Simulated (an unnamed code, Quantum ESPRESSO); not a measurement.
# Thickness dependence of honeycomb InAs, part 2 of 7

What does each added layer of honeycomb InAs bring in screening, and what does it do to the gap?

Quantum ESPRESSO 7.5; plane-wave DFT, PBE, SG15 norm-conserving pseudopotentials; geometry by the unnamed code with PAW datasets.

So far. Step 2 (Relaxation with the unnamed code, 1 layer): Little changed from the start: no atom moved by 0.005 Å and no cell edge by 0.1 %.

## 3. Self-consistent run, 1 layer: no field

The zero-field run is the reference. tefield and dipfield are on already, so that all runs share k-points and boundary.

Level of this step: plane-wave DFT, PBE, SG15 norm-conserving pseudopotentials (Quantum ESPRESSO 7.5).

n1.f0.in

```
&control
  prefix = 'n1.f0'
  outdir = './out'
  pseudo_dir = './pseudo'
  calculation = 'scf'
  tprnfor = .true.
  tefield = .true.
  dipfield = .true.
/
&system
  ibrav = 0
  nat = 2
  ntyp = 2
  ecutwfc = 60
  ecutrho = 240
  occupations = 'smearing'
  smearing = 'fd'
  degauss = 0.004
  edir = 3
  emaxpos = 0.97
  eopreg = 0.04
  eamp = 0.0
  nbnd = 13
/
&electrons
  conv_thr = 1e-09
  mixing_beta = 0.4
  electron_maxstep = 120
  mixing_mode = 'plain'
/
ATOMIC_SPECIES
  As  74.9216  As_ONCV_PBE-1.2.upf
  In  114.8180  In_ONCV_PBE-1.2.upf
CELL_PARAMETERS angstrom
  4.35999999999991 0.00000000000000 0.00000000000000
  -2.17999999999996 3.77587076050008 0.00000000000000
  0.00000000000000 0.00000000000000 17.66000000000000
ATOMIC_POSITIONS crystal
  As  0.666666666667 0.333333333333 0.481313703300
  In  0.333333333333 0.666666666667 0.518686296700
K_POINTS automatic
  6 6 1 0 0 0
```

Started as:

```
$ OMP_NUM_THREADS=1 mpirun -n 4 pw.x -nk 2 -in n1.f0.in > n1.f0.out
```

Log:

```text
Program PWSCF v.7.5 starts
[citation notice left out]

     Parallel version (MPI & OpenMP), running on       4 processor cores
     Number of MPI processes:                 4
     Threads/MPI process:                     1

     MPI processes distributed on     1 nodes
[...]
Current dimensions of program PWSCF are:
     Max number of different atomic species (ntypx) = 10
     Max number of k-points (npk) =  40000
     Max angular momentum in pseudopotentials (lmaxx) =  4
     Presently no symmetry can be used with electric field

     K-points division:     npool     =       2
     R & G space division:  proc/nbgrp/npool/nimage =       2
     Subspace diagonalization in iterative solution of the eigenvalue problem:
     a serial algorithm will be used

     Parallelization info
     --------------------
     sticks:   dense  smooth     PW     G-vecs:    dense   smooth      PW
     Min         567     567    174                61637    61637   10232
     Max         568     568    175                61642    61642   10235
     Sum        1135    1135    349               123279   123279   20467

     Using Slab Decomposition

     bravais-lattice index     =            0
     lattice parameter (alat)  =       8.2392  a.u.
     unit-cell volume          =    1961.9634 (a.u.)^3
     number of atoms/cell      =            2
     number of atomic types    =            2
     number of electrons       =        18.00
     number of Kohn-Sham states=           13
     kinetic-energy cutoff     =      60.0000  Ry
     charge density cutoff     =     240.0000  Ry
     scf convergence threshold =      1.0E-09
     mixing beta               =       0.4000
     number of iterations used =            8  plain     mixing
     Exchange-correlation= PBE
                           (   1   4   3   4   0   0   0)

     celldm(1)=   8.239206  celldm(2)=   0.000000  celldm(3)=   0.000000
     celldm(4)=   0.000000  celldm(5)=   0.000000  celldm(6)=   0.000000

     crystal axes: (cart. coord. in units of alat)
               a(1) = (   1.000000   0.000000   0.000000 )
               a(2) = (  -0.500000   0.866025   0.000000 )
               a(3) = (   0.000000   0.000000   4.050459 )

     reciprocal axes: (cart. coord. in units 2 pi/alat)
               b(1) = (  1.000000  0.577350 -0.000000 )
               b(2) = (  0.000000  1.154701  0.000000 )
               b(3) = (  0.000000 -0.000000  0.246886 )

     PseudoPot. # 1 for As read from file:
     ./pseudo/As_ONCV_PBE-1.2.upf
     Pseudo is Norm-conserving, Zval =  5.0
     Generated using ONCVPSP code by D. R. Hamann
     Using radial grid of  602 points,  6 beta functions with:
                l(1) =   0
                l(2) =   0
                l(3) =   1
                l(4) =   1
                l(5) =   2
                l(6) =   2

     PseudoPot. # 2 for In read from file:
     ./pseudo/In_ONCV_PBE-1.2.upf
     Pseudo is Norm-conserving, Zval = 13.0
     Generated using ONCVPSP code by D. R. Hamann
     Using radial grid of  602 points,  6 beta functions with:
                l(1) =   0
                l(2) =   0
                l(3) =   1
                l(4) =   1
                l(5) =   2
                l(6) =   2

     atomic species   valence    mass     pseudopotential
     As                5.00    74.92160     As( 1.00)
     In               13.00   114.81800     In( 1.00)

     No symmetry found

   Cartesian axes

     site n.     atom                  positions (alat units)
         1        As     tau(   1) = (   0.5000000   0.2886751   1.9495413  )
         2        In     tau(   2) = (  -0.0000000   0.5773503   2.1009174  )

     number of k points=    20  Fermi-Dirac smearing, width (Ry)=  0.0040
                       cart. coord. in units 2pi/alat
        k(    1) = (   0.0000000   0.0000000   0.0000000), wk =   0.0555556
        k(    2) = (   0.0000000   0.1924501   0.0000000), wk =   0.1111111
        k(    3) = (   0.0000000   0.3849002   0.0000000), wk =   0.1111111
        k(    4) = (   0.0000000  -0.5773503   0.0000000), wk =   0.0555556
        k(    5) = (   0.1666667   0.0962250   0.0000000), wk =   0.1111111
        k(    6) = (   0.1666667   0.2886751   0.0000000), wk =   0.1111111
        k(    7) = (   0.1666667   0.4811252   0.0000000), wk =   0.1111111
        k(    8) = (   0.1666667  -0.4811252   0.0000000), wk =   0.1111111
        k(    9) = (   0.1666667  -0.2886751   0.0000000), wk =   0.1111111
        k(   10) = (   0.1666667  -0.0962250   0.0000000), wk =   0.1111111
[...]
k(   20) = (  -0.5000000  -0.8660254   0.0000000), wk =   0.0555556

     Dense  grid:   123279 G-vectors     FFT dimensions: (  45,  45, 180)

     Initial potential from superposition of free atoms

     starting charge      17.8635, renormalised to      18.0000

     negative rho (up, down):  5.681E-04 0.000E+00

     Adding external electric field

     Computed dipole along edir(3) :
        Dipole                0.0075 Ry au,          0.0191 Debye
        Dipole field          0.0000 Ry au,

        Potential amp.       -0.0031 Ry
        Total length         32.0377 bohr

     Starting wfcs are random

     Self-consistent Calculation

     iteration #  1     ecut=    60.00 Ry     beta= 0.40
     Davidson diagonalization with overlap
     ethr =  1.00E-02,  avg # of iterations = 13.2

     Threshold (ethr) on eigenvalues was too large:
     Diagonalizing with lowered threshold

     Davidson diagonalization with overlap
     ethr =  9.24E-04,  avg # of iterations =  1.8

     negative rho (up, down):  6.497E-05 0.000E+00

     Adding external electric field

     Computed dipole along edir(3) :
        Dipole                0.4416 Ry au,          1.1225 Debye
        Dipole field          0.0028 Ry au,

        Potential amp.       -0.1812 Ry
        Total length         32.0377 bohr

     total energy              =    -117.20184830 Ry
     estimated scf accuracy    <       0.16008037 Ry

     iteration #  2     ecut=    60.00 Ry     beta= 0.40
[...]
negative rho (up, down):  3.519E-05 0.000E+00

[...]
Dipole                0.0861 Ry au,          0.2189 Debye
[...]
total energy              =    -117.22548447 Ry
     estimated scf accuracy    <       0.09156787 Ry

     iteration #  3     ecut=    60.00 Ry     beta= 0.40
[...]
negative rho (up, down):  1.436E-05 0.000E+00

[...]
Dipole                0.1518 Ry au,          0.3858 Debye
[...]
total energy              =    -117.24311815 Ry
     estimated scf accuracy    <       0.00894350 Ry

     iteration #  4     ecut=    60.00 Ry     beta= 0.40
[...]
negative rho (up, down):  4.153E-07 0.000E+00

[...]
Dipole                0.1667 Ry au,          0.4238 Debye
[...]
total energy              =    -117.24405004 Ry
     estimated scf accuracy    <       0.00098663 Ry

     iteration #  5     ecut=    60.00 Ry     beta= 0.40
[...]
negative rho (up, down):  2.725E-08 0.000E+00

[...]
Dipole                0.1577 Ry au,          0.4008 Debye
[...]
total energy              =    -117.24412160 Ry
     estimated scf accuracy    <       0.00010790 Ry

     iteration #  6     ecut=    60.00 Ry     beta= 0.40
[...]
Dipole                0.1572 Ry au,          0.3996 Debye
[...]
total energy              =    -117.24413766 Ry
     estimated scf accuracy    <       0.00000471 Ry

     iteration #  7     ecut=    60.00 Ry     beta= 0.40
[...]
Dipole                0.1583 Ry au,          0.4023 Debye
[...]
total energy              =    -117.24413933 Ry
     estimated scf accuracy    <       0.00000218 Ry

     iteration #  8     ecut=    60.00 Ry     beta= 0.40
[...]
Dipole                0.1587 Ry au,          0.4033 Debye
[...]
total energy              =    -117.24413953 Ry
     estimated scf accuracy    <       0.00000015 Ry

     iteration #  9     ecut=    60.00 Ry     beta= 0.40
[...]
Dipole                0.1586 Ry au,          0.4030 Debye
[...]
total energy              =    -117.24413957 Ry
     estimated scf accuracy    <       0.00000001 Ry

     iteration # 10     ecut=    60.00 Ry     beta= 0.40
[...]
Dipole                0.1586 Ry au,          0.4031 Debye
[...]
End of self-consistent calculation

          k = 0.0000 0.0000 0.0000 ( 15365 PWs)   bands (ev):

   -16.8804 -16.8116 -16.8116 -16.7248 -16.7248 -13.1356  -5.0382  -2.8127
    -2.8127  -2.0156   0.4249   2.0714   2.1620

          k = 0.0000 0.1925 0.0000 ( 15385 PWs)   bands (ev):

   -16.8873 -16.8096 -16.8032 -16.7280 -16.7207 -12.9329  -5.4932  -3.9084
    -3.1914  -0.7505   0.6053   1.8489   2.3363

          k = 0.0000 0.3849 0.0000 ( 15414 PWs)   bands (ev):

   -16.9097 -16.7980 -16.7904 -16.7335 -16.7084 -12.4308  -7.0023  -3.7770
    -3.6373  -0.7092   0.2380   2.3542   3.2251

          k = 0.0000-0.5774 0.0000 ( 15412 PWs)   bands (ev):

   -16.9226 -16.7914 -16.7860 -16.7353 -16.7000 -12.0960  -7.7705  -4.0191
    -3.2259  -1.0756  -0.0795   2.9883   3.8206

          k = 0.1667 0.0962 0.0000 ( 15385 PWs)   bands (ev):

   -16.8873 -16.8096 -16.8032 -16.7280 -16.7207 -12.9329  -5.4932  -3.9084
    -3.1914  -0.7505   0.6053   1.8489   2.3362

          k = 0.1667 0.2887 0.0000 ( 15376 PWs)   bands (ev):

   -16.9005 -16.8052 -16.7916 -16.7316 -16.7133 -12.5741  -6.5383  -4.0090
    -3.7279  -0.2914   1.1065   1.7007   2.6335

[...]
the Fermi energy is    -2.3760 ev

!    total energy              =    -117.24413958 Ry
     estimated scf accuracy    <          3.0E-10 Ry
     smearing contrib. (-TS)   =      -0.00000493 Ry
     internal energy E=F+TS    =    -117.24413464 Ry

     The total energy is F=E-TS. E is the sum of the following terms:
     one-electron contribution =    -337.59201614 Ry
     hartree contribution      =     171.72653168 Ry
     xc contribution           =     -17.04655864 Ry
     ewald contribution        =      65.66774739 Ry
     electric field correction =       0.00016107 Ry

     convergence has been achieved in  10 iterations

     Forces acting on atoms (cartesian axes, Ry/au):

     atom    1 type  1   force =    -0.00000153   -0.00000101   -0.00136289
     atom    2 type  2   force =     0.00000153    0.00000101    0.00136289

     Total force =     0.001927     Total SCF correction =     0.000032

[...]
=------------------------------------------------------------------------------=
   JOB DONE.
=------------------------------------------------------------------------------=
[key lines of the parts left out:]
Dipole field          0.0010 Ry au,
```

Read from the output:

| Property | Result |
| --- | --- |
| free energy | -1595.1878 eV |
| Fermi energy | -2.376 eV |
| dipole along the normal | 0.08392 e·Å |
| valence top, on the run's zero | -2.812 eV |
| conduction bottom, on the run's zero | -2.016 eV |
| gap by band count | 0.7963 eV |

The run needed 10 iterations to bring the estimated error under 1e-09 Ry; the largest force on any atom, held or free, is 0.04 eV/Å.

## 4. Potential by pp.x, 1 layer

plot_num = 11 writes the bare and Hartree potential. It leaves out exchange and correlation, which fade slowly, so it flattens close to the surface.

n1.f0.pot.in

```
&inputpp
  prefix = 'n1.f0'
  outdir = './out'
  filplot = 'n1.f0.pot.dat'
  plot_num = 11
/
```

Started as:

```
$ OMP_NUM_THREADS=1 mpirun -n 4 pp.x -in n1.f0.pot.in > n1.f0.pot.out
```

Log:

```text
[banner, memory and clock lines left out]
Program POST-PROC v.7.5 starts

          URL

     ./out/n1.f0.save/

     IMPORTANT: XC functional enforced from input :
     Exchange-correlation= PBE
                           (   1   4   3   4   0   0   0)
     Any further DFT definition will be discarded
     Please, verify this is what you really want

     Adding external electric field

     Computed dipole along edir(3) :
        Dipole                0.1586 Ry au,          0.4031 Debye
        Dipole field          0.0010 Ry au,

        Potential amp.       -0.0651 Ry
        Total length         32.0377 bohr

     Calling punch_plot, plot_num =  11

     Adding external electric field

     Computed dipole along edir(3) :
        Dipole                0.1586 Ry au,          0.4031 Debye
        Dipole field          0.0010 Ry au,

        Potential amp.       -0.0651 Ry
        Total length         32.0377 bohr

     Writing data to file  n1.f0.pot.dat
     Message from routine chdens:
     namelist plot not found or invalid, exiting
```

This step gave:

```
slope of the potential above                                          : 7.60e-5 eV/Å
upper vacuum line continued to the top atoms, over the valence top    : 4.570 eV
slope of the potential below                                          : -2.50e-5 eV/Å
lower vacuum line continued to the bottom atoms, over the valence top : 5.492 eV
vacuum level at the upper face over the valence top of the mesh       : 4.570 eV
vacuum level at the lower face over the valence top of the mesh       : 5.492 eV
```

Electrostatic potential energy of an electron, with the sawtooth; zero at the highest filled level of the SCF mesh. Potential energy, planar mean against z:

z (Å), potential energy, planar mean (eV) and a bar from the least value:
```
      0.0        5.3 ##############################
      0.5        5.5 ##############################
      1.0        5.5 ##############################
      1.5        5.5 ##############################
      2.0        5.5 ##############################
      2.5        5.5 ##############################
      3.0        5.5 ##############################
      3.5        5.5 ##############################
      4.0        5.5 ##############################
      4.5        5.5 ##############################
      5.0        5.5 ##############################
      5.5        5.5 ##############################
      6.0        5.5 ##############################
      6.5        5.3 ##############################
      7.0        4.9 #############################
      7.5        3.2 ##########################
      8.0       -2.7 #################
      8.5      -11.7 ###
      9.0      -13.6 
      9.5       -6.4 ###########
     10.0        1.2 #######################
     10.5        3.6 ###########################
     11.0        4.3 ############################
     11.5        4.5 ############################
     12.0        4.5 #############################
     12.5        4.6 #############################
     13.0        4.6 #############################
     13.5        4.6 #############################
     14.0        4.6 #############################
     14.5        4.6 #############################
     15.0        4.6 #############################
     15.5        4.6 #############################
     16.0        4.6 #############################
     16.5        4.6 #############################
     17.0        4.6 #############################
     17.5        5.1 #############################
```

## 5. Self-consistent run, 1 layer: field 0.1 V/Å

eamp is the field in Hartree atomic units (1 a.u. = 51.42 V/Å). With dipfield on, it is the field in the vacuum beside an isolated sheet. The run starts from the density of the one before.

n1.f1.in, as its differences from the input of step 3:

```diff
@@ -1,3 +1,3 @@
 &control
-  prefix = 'n1.f0'
+  prefix = 'n1.f1'
   outdir = './out'
@@ -21,3 +21,3 @@
   eopreg = 0.04
-  eamp = 0.0
+  eamp = 0.00194469
   nbnd = 13
@@ -29,2 +29,3 @@
   mixing_mode = 'plain'
+  startingpot = 'file'
 /
```

Started as:

```
$ cp -r out/n1.f0.save out/n1.f1.save
$ OMP_NUM_THREADS=1 mpirun -n 4 pw.x -nk 2 -in n1.f1.in > n1.f1.out
```

Log:

```text
[banner, memory and clock lines left out]
Program PWSCF v.7.5 starts
[...]
number of electrons       =        18.00
     number of Kohn-Sham states=           13
     kinetic-energy cutoff     =      60.0000  Ry
     charge density cutoff     =     240.0000  Ry
[...]
number of k points=    20  Fermi-Dirac smearing, width (Ry)=  0.0040
[...]
Dense  grid:   123279 G-vectors     FFT dimensions: (  45,  45, 180)
     The initial density is read from file :
[...]
Starting wfcs are random
[...]
estimated scf accuracy    <       0.00220519 Ry
[...]
estimated scf accuracy    <       0.00272195 Ry
[...]
estimated scf accuracy    <       0.00000339 Ry
[...]
estimated scf accuracy    <       0.00000134 Ry
[...]
estimated scf accuracy    <       0.00000002 Ry
[...]
estimated scf accuracy    <          3.9E-09 Ry
[...]
estimated scf accuracy    <          1.5E-09 Ry
[...]
Computed dipole along edir(3) :
        Dipole                0.2166 Ry au,          0.5506 Debye
        Dipole field          0.0014 Ry au,
        E field amplitude [Ha a.u.]:  1.9447E-03
        Potential amp.        0.0357 Ry
        Total length         32.0377 bohr
[...]
the Fermi energy is    -2.3631 ev
!    total energy              =    -117.24486940 Ry
     estimated scf accuracy    <          4.1E-10 Ry
     smearing contrib. (-TS)   =      -0.00000530 Ry
     internal energy E=F+TS    =    -117.24486410 Ry
[...]
one-electron contribution =    -337.58180044 Ry
     hartree contribution      =     171.71697966 Ry
     xc contribution           =     -17.04724873 Ry
     ewald contribution        =      65.66774739 Ry
     electric field correction =      -0.00054198 Ry
     convergence has been achieved in   8 iterations
[...]
Total force =     0.002597     Total SCF correction =     0.000134
[...]
```

This step gave:

- free energy: -1595.1977 eV
- Fermi energy: -2.363 eV
- dipole along the normal: 0.1146 e·Å
- valence top, on the run's zero: -2.795 eV
- conduction bottom, on the run's zero: -2.007 eV
- gap by band count: 0.7874 eV

## 6. Potential by pp.x, 1 layer

n1.f1.pot.in

```
&inputpp
  prefix = 'n1.f1'
  outdir = './out'
  filplot = 'n1.f1.pot.dat'
  plot_num = 11
/
```

Started as:

```
$ OMP_NUM_THREADS=1 mpirun -n 4 pp.x -in n1.f1.pot.in > n1.f1.pot.out
```

This step gave:

```
slope of the potential above                                          : 0.1001 eV/Å
upper vacuum line continued to the top atoms, over the valence top    : 4.430 eV
slope of the potential below                                          : 0.09997 eV/Å
lower vacuum line continued to the bottom atoms, over the valence top : 5.624 eV
```

The slope in the vacuum is 0.100 eV/Å for an applied 0.10 V/Å, as it should be.

(Continued in part 3 of 7.)

[Logs are printed without paths, hosts, clocks, repeated set-up lines and the standing remarks that a program may print on its own settings, such as how far it seeks lower states.]

[Hosts, paths, dates, database ids (printed as entryN), source tags and the programs' standing remarks are cut or masked in the printed files.]

[Maps of the electrostatic potential energy from the unnamed code leave out the sawtooth potential of an applied field or a dipole correction, so their vacuum need not be flat; planar profiles and work functions include it.]
